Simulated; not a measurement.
# The stack of 2H-MoSSe under Ta2CF2 MXene, shifted by two thirds of the diagonal under a gate, part 2 of 4

How does the stack of 2H-MoSSe under Ta2CF2 MXene, shifted by two thirds of the diagonal take up charge from its gate?

Plane-wave DFT, PBE-D3(BJ), built-in PAW.

So far. Step 2 (Relaxing the slab): The lattice constant a goes from 3.238 to 3.199 Å.

## Step 3: Gated layer, added electrons 0, start network

The slab is cut off from its images along the normal. A charged sheet stands for each gate, the layer takes the opposite charge, and a barrier ahead of the sheet keeps electrons from leaking to it. The uncharged case sets the zero; a dense mesh is needed because few carriers fill a small part of the zone.

The cell differs from the one that the last finished run ended in (c 52.429 → 51.532 Å).

The input, input.yaml:

```yaml
crystal:
  lattice:
    - [3.1991657823, 0.0, 0.0]
    - [-1.5995828912, 2.7705588384, 0.0]
    - [0.0, 0.0, 51.5321366489]
  atoms:
    - { symbol: Se, position: [0.3333333333, 0.6666666667, 0.394899209] }
    - { symbol: Mo, position: [0.0, 0.0, 0.428258799] }
    - { symbol: S, position: [0.3333333333, 0.6666666667, 0.4580270114] }
    - { symbol: F, position: [0.0, 0.0, 0.5092341601] }
    - { symbol: Ta, position: [0.3333333333, 0.6666666667, 0.5356919348] }
    - { symbol: C, position: [0.6666666667, 0.3333333333, 0.5568613341] }
    - { symbol: Ta, position: [0.0, 0.0, 0.5779094358] }
    - { symbol: F, position: [0.3333333333, 0.6666666667, 0.605100791] }
  periodic: [true, true, false]
  symmetry: { detect: true }
kpoints:
  mp_grid: { grid: [54, 54, 1] }
  band_path:
    path: [[0, 0, 0], [0.5, 0, 0], [0.33333333, 0.33333333, 0], [0, 0, 0]]
    npoints: 16
hamiltonian:
  xc: pbe
  dispersion: d3bj
scf:
  occupations: { method: fermi_dirac, width: 0.02585 }
  convergence: { dr2_threshold: 1.0e-10 }
output:
  forces: true
  eigenvalues: true
  dos: { projected: true, e_range: [-3, 3], de: 0.01 }
  write_potential: true
  write_density: true
  volumetric_format: npy
  elf: true
external_charges:
  - { charge: 0, barrier: 10, axis: 3, height: 34.682, sigma: 0.25 }
```

Command:

```
> dft run input.yaml --threads 4 --pin off --max-ram 12288MiB --backend cpu --events-out ev --progress --plain --runs-dir out
```

Numbers of over 12 decimals in the logs are rounded to 6 here.

The log of the run:

```text
[...]
Crystal: 8 atoms, lattice volume = 456.754 Å³
Basis set: ecut = 420 eV, 9077 PW (Γ), exchange–correlation on 48×48×720 points (8 copies of the dense FFT grid, shifted against one another)
Bands: 48, of which v1, the nominal top of the filled ones, is band 40 counted from 1 (39 counted from 0)
Symmetry: 6 space group operations
[...]
k-points: 271 of 2916 (time reversal used)
[...]
SCF iter   1: F=—  HF=-33066.290342 eV  |F-HF|=—  |Δ(HF+E_count)|=         —  Δρ=4.11e-3  dr2=3.93e-1  ethr=1.77e-3  ⟨swp⟩=15.7  Hψ=88936  notcnv=0  defer=45
[...]
SCF iter  22: F=-33066.226157 eV  HF=-33066.226157 eV  |F-HF|=2.26e-10  |Δ(HF+E_count)|=  2.69e-10  Δρ=3.53e-8  dr2=1.68e-11  ethr=1.00e-12  ⟨swp⟩=25.2  Hψ=112859  notcnv=0
SCF 1 converged in 22 iterations: F = -33066.226157 eV  dr2 = 1.68e-11
[...]
NSCF: frozen V_eff on 49 k-points
[...]
SCF converged after 22 iterations
Free energy (F): -33066.226157 eV
[...]
Internal energy: -33066.222117 eV  (E = F + TS)
E sigma→0 (E₀):  -33066.224137 eV
Entropy (-TS):   -0.004039 eV (-0.505 meV/atom)
Fermi energy:    -3.715899 eV
[...]
--- Forces (eV/Å), atoms and charges each counted from 1 ---
  atom   1  Se     0.00000000     0.00000000     0.00304829
  atom   2  Mo    -0.00000000     0.00000000    -0.00800544
  atom   3  S      0.00000000    -0.00000000     0.00359022
  atom   4  F      0.00000000    -0.00000000    -0.02305986
  atom   5  Ta    -0.00000000     0.00000000     0.00762129
  atom   6  C      0.00000000     0.00000000    -0.00216201
  atom   7  Ta     0.00000000    -0.00000000     0.02094790
  atom   8  F     -0.00000000     0.00000000    -0.00231618
  external charge   1     0.00000000     0.00000000     0.00033510
  max |Σ_I F_I| component, the external charges' with the atoms': 6.86e-7 eV/Å
--- Band table (eV; the first three rows and the last of 271) ---
  k-point 0: bands = [... 36 lower, -6.4738, -5.5324, -5.4560, -5.4560, -4.2021, -3.0200, -2.4696, -2.4696, ... 4 higher]
  k-point 1: bands = [... 36 lower, -6.4713, -5.5335, -5.4678, -5.4479, -4.2006, -3.0017, -2.4810, -2.4628, ... 4 higher]
  k-point 2: bands = [... 36 lower, -6.4643, -5.5394, -5.5000, -5.4237, -4.1961, -2.9488, -2.5136, -2.4441, ... 4 higher]
  k-point 270: bands = [... 36 lower, -7.6098, -5.3794, -4.8450, -4.3743, -4.3231, -3.6448, -2.6214, -2.0053, ... 4 higher]
```

Elapsed: 6.9 min, on 4 threads of Arm Neoverse V1, shared host; peak memory 3.7 GiB; 27 min of CPU time.

In the SCF lines HF is the Harris–Foulkes energy and dr2 the Hartree energy of the density residual, in eV; the loop may stop once dr2 is under the threshold and the program's other checks hold. Hψ counts applications of the Hamiltonian.

This step gave:

```yaml
energy_at_zero_smearing: -33066.2241 eV
potential_beyond_the_upper_barrier_and_gate_less_the_barrier_from_the_fermi_level: 3.854 eV
```

Running mean over a fixed 2.7 Å (it still follows the layers) of the planar mean; beyond a gate it holds the 10 eV model barrier. The electron's electrostatic potential energy less the Fermi level by z:

z (Å), electron's electrostatic potential energy less the Fermi level (eV) and a bar from the least value:
```
        4        3.6 ###################
        5        3.6 ###################
        6        3.6 ###################
        7        3.6 ###################
        8        3.6 ###################
        9        3.6 ###################
       10        3.6 ###################
       11        3.6 ###################
       12        3.6 ###################
       13        3.6 ###################
       14        3.6 ###################
       15        3.6 ###################
       16        3.6 ###################
       17        3.6 ###################
       18        3.2 ###################
       19        0.2 ################
       20       -3.7 ############
       21      -10.1 #####
       22      -11.8 ###
       23      -11.2 ####
       24       -4.0 ###########
       25       -1.3 ##############
       26       -3.7 ############
       27      -10.7 ####
       28      -13.7 #
       29      -14.9 
       30      -12.2 ###
       31       -6.6 #########
       32        0.0 ################
       33        3.5 ###################
       34        6.3 ######################
       35       10.0 ##########################
       36       13.4 ##############################
       37       13.9 ##############################
       38       13.9 ##############################
       39       13.9 ##############################
       40       13.9 ##############################
       41       13.9 ##############################
       42       13.9 ##############################
       43       13.9 ##############################
       44       13.9 ##############################
       45       13.9 ##############################
       46       13.9 ##############################
       47       13.9 ##############################
```

The density of states has structure finer than the step of the table below, so its rows give means over 0.2 eV, whole bins alone (the curve runs from -3 to 1.27 eV). Peaks (eV: height): -2.29: 8.18, 0.23: 6.28, 0.58: 7.06, 0.73: 7.10, 0.79: 13.2, 1.03: 8.13, 1.21: 7.70.

Table of density of states by energy, zero at the Fermi level; means over each step:

```csv
energy (eV),density of states (states/eV a cell)
-2.8,3.78
-2.6,2.45
-2.4,3.64
-2.2,4.49
-2.0,3.24
-1.8,1.92
-1.6,1.43
-1.4,1.62
-1.2,1.09
-1.0,0.909
-0.8,0.904
-0.6,0.778
-0.4,1.75
-0.2,1.27
0.0,1.98
0.2,4.27
0.4,4.47
0.6,3.82
0.8,6.78
1.0,6.95
```

Projected DOS per atom over height of the atomic layer and energy from the Fermi level. Layers: Se Mo S F Ta C Ta F from below.

Ten even steps from '0' (0.00 states/eV) to '9' (2.93 states/eV), each cell a mean:
```
27303030
29203040
29203030
17101010
27101010
26101010
12001010
00001010
00002020
00001010
00001010
00001010
00001010
00002020
00002020
02001010
05100000
15201010
16201010
02101010
33101010
33101010
```
Columns: height of the atomic layer (Å) from 20.4 to 31.2 (not evenly spaced); rows upwards: energy from the Fermi level (eV) from -2.98 to 1.27.

The electronic bands at the labelled points (eV, zero at the Fermi level):

```csv
point,band 37,band 38,band 39,band 40,band 41,band 42,band 43,band 44
Γ,-2.76,-1.82,-1.74,-1.74,-0.49,0.70,1.25,1.25
halfway,-3.01,-2.98,-2.40,-0.44,-0.23,0.23,0.75,0.86
M,-3.66,-2.34,-2.30,0.58,0.95,1.53,1.60,1.79
halfway,-3.67,-2.83,-1.90,0.14,0.44,0.87,1.25,1.65
K,-3.89,-1.66,-1.13,-0.66,-0.61,0.07,1.09,1.71
halfway,-2.87,-2.37,-2.28,-1.65,0.02,0.73,0.86,1.01
Γ,-2.76,-1.82,-1.74,-1.74,-0.49,0.70,1.25,1.25
```

Electrostatic potential energy in the ca plane at fractional y = 0.667, with atoms of Se and S and Ta and F within 0.2 Å of it. With pseudopotentials it is smooth inside the atoms' cores, unlike the true potential.

Ten even steps from '0' (-48 eV) to '9' (0 eV), each cell a mean:
```
99999887556889999999998888887555789999999999
99999987556889999999998888887555789999999999
99877788777887899999987656788767789999999999
99645468888732379999875201478888865799999999
98567647888412148999862000168888700289999999
98567647888412138999862000168988600189999999
98645458888631269999874101478888854699999999
99876688777877789999987555788767889999999999
```
Columns run along c (16.0 Å, from fractional 0.37 to 0.68 of the cell; values clipped at the 3rd and 97th percentile), rows up along a (3.2 Å). Atoms in or near the plane, at fractional coordinates: Se at (0.39, 0.33), S at (0.46, 0.33), Ta at (0.54, 0.33), F at (0.61, 0.33).

ELF in the ca plane at fractional y = 0.667, with atoms of Se and S and Ta and F within 0.2 Å of it. It is the smooth field of the valence electrons, not physical close to the nuclei.

Values, 5 rows by 16 columns, each cell a mean:
```
0.30 0.21 0.28 0.25 0.12 0.15 0.41 0.19 0.56 0.31 0.22 0.05 0.01 0.00 0.00 0.00
0.61 0.33 0.25 0.59 0.46 0.09 0.24 0.24 0.42 0.29 0.17 0.32 0.09 0.00 0.00 0.00
0.57 0.52 0.39 0.59 0.86 0.17 0.15 0.58 0.42 0.27 0.40 0.75 0.36 0.02 0.00 0.00
0.42 0.53 0.42 0.40 0.87 0.22 0.20 0.51 0.46 0.26 0.46 0.73 0.41 0.02 0.00 0.00
0.72 0.44 0.30 0.74 0.69 0.09 0.16 0.40 0.35 0.28 0.21 0.56 0.18 0.01 0.00 0.00
```
Columns run along c (16.0 Å, from fractional 0.39 to 0.70 of the cell), rows up along a (3.2 Å). Atoms in or near the plane, at fractional coordinates: Se at (0.39, 0.33), S at (0.46, 0.33), Ta at (0.54, 0.33), F at (0.61, 0.33).

Valence density in the ca plane at fractional y = 0.667, with atoms of Se and S and Ta and F within 0.2 Å of it. It is the smooth field of the valence electrons, not physical close to the nuclei.

Ten steps, logarithmic in the rise over the least value, from '0' (0 e/Å³) to '9' (26 e/Å³), each cell a mean:
```
11112222111000001111111222232100000000000000
11112222111000001111111222232100000000000000
22211221222110000111222222221111000000000000
45421112233321000013554211111244200000000000
89732112332321000025665421111477510000000000
89732112322331000025666421111477520000000000
56421112333321000013554311111244310000000000
22221222222110000111232222221111100000000000
```
Columns run along c (16.0 Å, from fractional 0.39 to 0.70 of the cell), rows up along a (3.2 Å). Atoms in or near the plane, at fractional coordinates: Se at (0.39, 0.33), S at (0.46, 0.33), Ta at (0.54, 0.33), F at (0.61, 0.33).

There is no gap.

## Step 4: Gated layer, added electrons 1×10¹³ per cm²

input.yaml, as its differences from that of step 3:

```diff
@@ -16,2 +16,3 @@
   symmetry: { detect: true }
+total_charge: -0.008863
 kpoints:
@@ -30,3 +31,2 @@
   eigenvalues: true
-  dos: { projected: true, e_range: [-3, 3], de: 0.01 }
   write_potential: true
@@ -34,4 +34,4 @@
   volumetric_format: npy
-  elf: true
 external_charges:
   - { charge: 0, barrier: 10, axis: 3, height: 34.682, sigma: 0.25 }
+  - { charge: 0.008863, axis: 3, height: 36.182, sigma: 0.5 }
```

The log of the run:

```text
[...]
Crystal: 8 atoms, lattice volume = 456.754 Å³
Basis set: ecut = 420 eV, 9077 PW (Γ), exchange–correlation on 48×48×720 points (8 copies of the dense FFT grid, shifted against one another)
Bands: 49, of which v1, the nominal top of the filled ones, is band 40 counted from 1 (39 counted from 0)
Symmetry: 6 space group operations
[...]
k-points: 271 of 2916 (time reversal used)
[...]
SCF iter   1: F=—  HF=-33072.035863 eV  |F-HF|=—  |Δ(HF+E_count)|=         —  Δρ=5.45e-2  dr2=2.50e1  ethr=3.10e-3  ⟨swp⟩=16.1  Hψ=91784  notcnv=0
[...]
SCF iter  22: F=-33066.256629 eV  HF=-33066.256629 eV  |F-HF|=2.26e-10  |Δ(HF+E_count)|=  1.09e-10  Δρ=4.23e-8  dr2=1.72e-11  ethr=1.00e-12  ⟨swp⟩=27.2  Hψ=126729  notcnv=0
SCF 1 converged in 22 iterations: F = -33066.256629 eV  dr2 = 1.72e-11
[...]
SCF converged after 22 iterations
Free energy (F): -33066.256629 eV
[...]
Internal energy: -33066.252583 eV  (E = F + TS)
E sigma→0 (E₀):  -33066.254606 eV
Entropy (-TS):   -0.004046 eV (-0.506 meV/atom)
Fermi energy:    -3.274994 eV
[...]
--- Forces (eV/Å), atoms and charges each counted from 1 ---
  atom   1  Se    -0.00000000     0.00000000     0.00267481
  atom   2  Mo    -0.00000000     0.00000000    -0.00753849
  atom   3  S      0.00000000    -0.00000000     0.00357550
  atom   4  F      0.00000000    -0.00000000    -0.02132751
  atom   5  Ta    -0.00000000     0.00000000     0.01962711
  atom   6  C      0.00000000     0.00000000     0.00111313
  atom   7  Ta     0.00000000    -0.00000000    -0.06624781
  atom   8  F     -0.00000000     0.00000000     0.06853360
  external charge   1     0.00000000     0.00000000     0.00039056
  external charge   2     0.00000000     0.00000000    -0.00080151
  max |Σ_I F_I| component, the external charges' with the atoms': 5.97e-7 eV/Å
--- Band table (eV; the first three rows and the last of 271) ---
  k-point 0: bands = [... 36 lower, -6.0331, -5.0921, -5.0203, -5.0203, -3.7713, -2.6177, -2.0290, -2.0290, ... 5 higher]
  k-point 1: bands = [... 36 lower, -6.0305, -5.0932, -5.0322, -5.0122, -3.7696, -2.5996, -2.0407, -2.0223, ... 5 higher]
  k-point 2: bands = [... 36 lower, -6.0236, -5.0997, -5.0639, -4.9880, -3.7649, -2.5476, -2.0740, -2.0035, ... 5 higher]
  k-point 270: bands = [... 36 lower, -7.1692, -4.9386, -4.4140, -3.9423, -3.8881, -3.2041, -2.1808, -1.5652, ... 5 higher]
```

Elapsed: 7.4 min, on 4 threads; peak memory 3.7 GiB; 30 min of CPU time.

Numbers from this step:

- energy at zero smearing: -33066.2546 eV
- potential beyond the upper barrier and gate, less the barrier, from the Fermi level: 2.972 eV

The electronic bands at the labelled points (eV, zero at the Fermi level):

```csv
point,band 37,band 38,band 39,band 40,band 41,band 42,band 43,band 44
Γ,-2.76,-1.82,-1.75,-1.75,-0.50,0.66,1.25,1.25
halfway,-3.02,-2.98,-2.40,-0.44,-0.24,0.23,0.75,0.85
M,-3.66,-2.34,-2.30,0.58,0.95,1.52,1.60,1.78
halfway,-3.67,-2.84,-1.90,0.13,0.44,0.86,1.25,1.65
K,-3.89,-1.66,-1.14,-0.67,-0.61,0.07,1.09,1.71
halfway,-2.87,-2.38,-2.28,-1.66,0.02,0.73,0.85,1.00
Γ,-2.76,-1.82,-1.75,-1.75,-0.50,0.66,1.25,1.25
```

Force by atom:

```csv
atom,x (eV/Å),y (eV/Å),z (eV/Å),size
Se1,0.0000,0.0000,0.0027,0.0027
Mo2,0.0000,0.0000,-0.0075,0.0075
S3,0.0000,0.0000,0.0036,0.0036
F4,0.0000,0.0000,-0.0213,0.0213
Ta5,0.0000,0.0000,0.0196,0.0196
C6,0.0000,0.0000,0.0011,0.0011
Ta7,0.0000,0.0000,-0.0662,0.0662
F8,0.0000,0.0000,0.0685,0.0685
```

Against the uncharged case this takes +0.88 V.

## Step 5: Gated layer, added electrons 2×10¹³ per cm²

input.yaml, as its differences from that of step 4:

```diff
@@ -16,3 +16,3 @@
   symmetry: { detect: true }
-total_charge: -0.008863
+total_charge: -0.017727
 kpoints:
@@ -36,2 +36,2 @@
   - { charge: 0, barrier: 10, axis: 3, height: 34.682, sigma: 0.25 }
-  - { charge: 0.008863, axis: 3, height: 36.182, sigma: 0.5 }
+  - { charge: 0.017727, axis: 3, height: 36.182, sigma: 0.5 }
```

The log of the run:

```text
[...]
Crystal: 8 atoms, lattice volume = 456.754 Å³
Basis set: ecut = 420 eV, 9077 PW (Γ), exchange–correlation on 48×48×720 points (8 copies of the dense FFT grid, shifted against one another)
Bands: 49, of which v1, the nominal top of the filled ones, is band 40 counted from 1 (39 counted from 0)
Symmetry: 6 space group operations
[...]
k-points: 271 of 2916 (time reversal used)
[...]
--- Band table (eV; the first three rows and the last of 271) ---
  k-point 0: bands = [... 36 lower, -5.5935, -4.6528, -4.5857, -4.5857, -3.3417, -2.2203, -1.5895, -1.5895, ... 5 higher]
  k-point 1: bands = [... 36 lower, -5.5909, -4.6540, -4.5975, -4.5776, -3.3400, -2.2026, -1.6015, -1.5828, ... 5 higher]
  k-point 2: bands = [... 36 lower, -5.5839, -4.6614, -4.6286, -4.5534, -3.3349, -2.1518, -1.6356, -1.5640, ... 5 higher]
  k-point 270: bands = [... 36 lower, -6.7298, -4.4990, -3.9840, -3.5113, -3.4542, -2.7644, -1.7413, -1.1263, ... 5 higher]
[key lines of the parts left out:]
SCF converged after 20 iterations
Free energy (F): -33066.279750 eV
Fermi energy:    -2.835183 eV
```

Wall time 7.2 min (4 threads); peak memory 3.7 GiB; 29 min of CPU time.

Against the uncharged case this takes +1.76 V.

## Step 6: Gated layer, added electrons 4×10¹³ per cm²

input.yaml, as its differences from that of step 5:

```diff
@@ -16,3 +16,3 @@
   symmetry: { detect: true }
-total_charge: -0.017727
+total_charge: -0.035454
 kpoints:
@@ -36,2 +36,2 @@
   - { charge: 0, barrier: 10, axis: 3, height: 34.682, sigma: 0.25 }
-  - { charge: 0.017727, axis: 3, height: 36.182, sigma: 0.5 }
+  - { charge: 0.035454, axis: 3, height: 36.182, sigma: 0.5 }
```

The log of the run:

```text
[...]
Crystal: 8 atoms, lattice volume = 456.754 Å³
Basis set: ecut = 420 eV, 9077 PW (Γ), exchange–correlation on 48×48×720 points (8 copies of the dense FFT grid, shifted against one another)
Bands: 49, of which v1, the nominal top of the filled ones, is band 40 counted from 1 (39 counted from 0)
Symmetry: 6 space group operations
[...]
k-points: 271 of 2916 (time reversal used)
[...]
--- Band table (eV; the first three rows and the last of 271) ---
  k-point 0: bands = [... 36 lower, -4.7185, -3.7786, -3.7203, -3.7203, -2.4875, -1.4450, -0.7148, -0.7148, ... 5 higher]
  k-point 1: bands = [... 36 lower, -4.7159, -3.7800, -3.7321, -3.7122, -2.4855, -1.4285, -0.7276, -0.7081, ... 5 higher]
  k-point 2: bands = [... 36 lower, -4.7090, -3.7896, -3.7613, -3.6881, -2.4797, -1.3813, -0.7637, -0.6894, ... 5 higher]
  k-point 270: bands = [... 36 lower, -5.8552, -3.6240, -3.1279, -2.6531, -2.5904, -1.8895, -0.8666, -0.2528, ... 5 higher]
[key lines of the parts left out:]
SCF converged after 27 iterations
Free energy (F): -33066.304017 eV
Fermi energy:    -1.959900 eV
```

Elapsed: 8.2 min, on 4 threads; peak memory 3.7 GiB; 33 min of CPU time.

Electronic bands along the path, in eV, zero at the Fermi level:

```csv
point,band 37,band 38,band 39,band 40,band 41,band 42,band 43,band 44
Γ,-2.76,-1.82,-1.76,-1.76,-0.53,0.51,1.25,1.25
halfway,-3.04,-2.98,-2.40,-0.46,-0.27,0.22,0.75,0.81
M,-3.66,-2.34,-2.30,0.58,0.95,1.48,1.58,1.74
halfway,-3.67,-2.86,-1.90,0.10,0.44,0.84,1.25,1.65
K,-3.90,-1.66,-1.17,-0.69,-0.63,0.07,1.09,1.71
halfway,-2.87,-2.40,-2.28,-1.68,0.02,0.73,0.83,0.99
Γ,-2.76,-1.82,-1.76,-1.76,-0.53,0.51,1.25,1.25
```

Against the uncharged case this takes +3.51 V.

## Step 7: Gated layer, added electrons 7×10¹³ per cm²

input.yaml, as its differences from that of step 6:

```diff
@@ -16,3 +16,3 @@
   symmetry: { detect: true }
-total_charge: -0.035454
+total_charge: -0.062044
 kpoints:
@@ -36,2 +36,2 @@
   - { charge: 0, barrier: 10, axis: 3, height: 34.682, sigma: 0.25 }
-  - { charge: 0.035454, axis: 3, height: 36.182, sigma: 0.5 }
+  - { charge: 0.062044, axis: 3, height: 36.182, sigma: 0.5 }
```

The log of the run:

```text
[...]
Crystal: 8 atoms, lattice volume = 456.754 Å³
Basis set: ecut = 420 eV, 9077 PW (Γ), exchange–correlation on 48×48×720 points (8 copies of the dense FFT grid, shifted against one another)
Bands: 49, of which v1, the nominal top of the filled ones, is band 40 counted from 1 (39 counted from 0)
Symmetry: 6 space group operations
[...]
k-points: 271 of 2916 (time reversal used)
[...]
--- Band table (eV; the first three rows and the last of 271) ---
  k-point 0: bands = [... 36 lower, -3.4225, -2.4838, -2.4369, -2.4369, -1.2249, -0.3617, 0.5807, 0.5807, ... 5 higher]
  k-point 1: bands = [... 36 lower, -3.4200, -2.4855, -2.4487, -2.4289, -1.2223, -0.3484, 0.5633, 0.5874, ... 5 higher]
  k-point 2: bands = [... 36 lower, -3.4130, -2.5001, -2.4736, -2.4048, -1.2147, -0.3109, 0.5204, 0.6012, ... 5 higher]
  k-point 270: bands = [... 36 lower, -4.5598, -2.3281, -1.8583, -1.3804, -1.3097, -0.5935, 0.4290, 1.0410, ... 5 higher]
[key lines of the parts left out:]
SCF converged after 30 iterations
Free energy (F): -33066.285974 eV
Fermi energy:    -0.663484 eV
```

The job ended after 8.8 min (4 threads; peak memory 3.7 GiB).

Against the uncharged case this takes +6.11 V.

[end of part 2 of 4]

[Logs are printed without paths, hosts, clocks, repeated set-up lines and the standing remarks that a program may print on its own settings, such as how far it seeks lower states.]

[Hosts, paths, dates, database ids (printed as entryN), source tags and the programs' standing remarks are cut or masked in the printed files.]

[Maps of the electrostatic potential energy from the program leave out the sawtooth potential of an applied field or a dipole correction, so their vacuum need not be flat; planar profiles and work functions include it.]
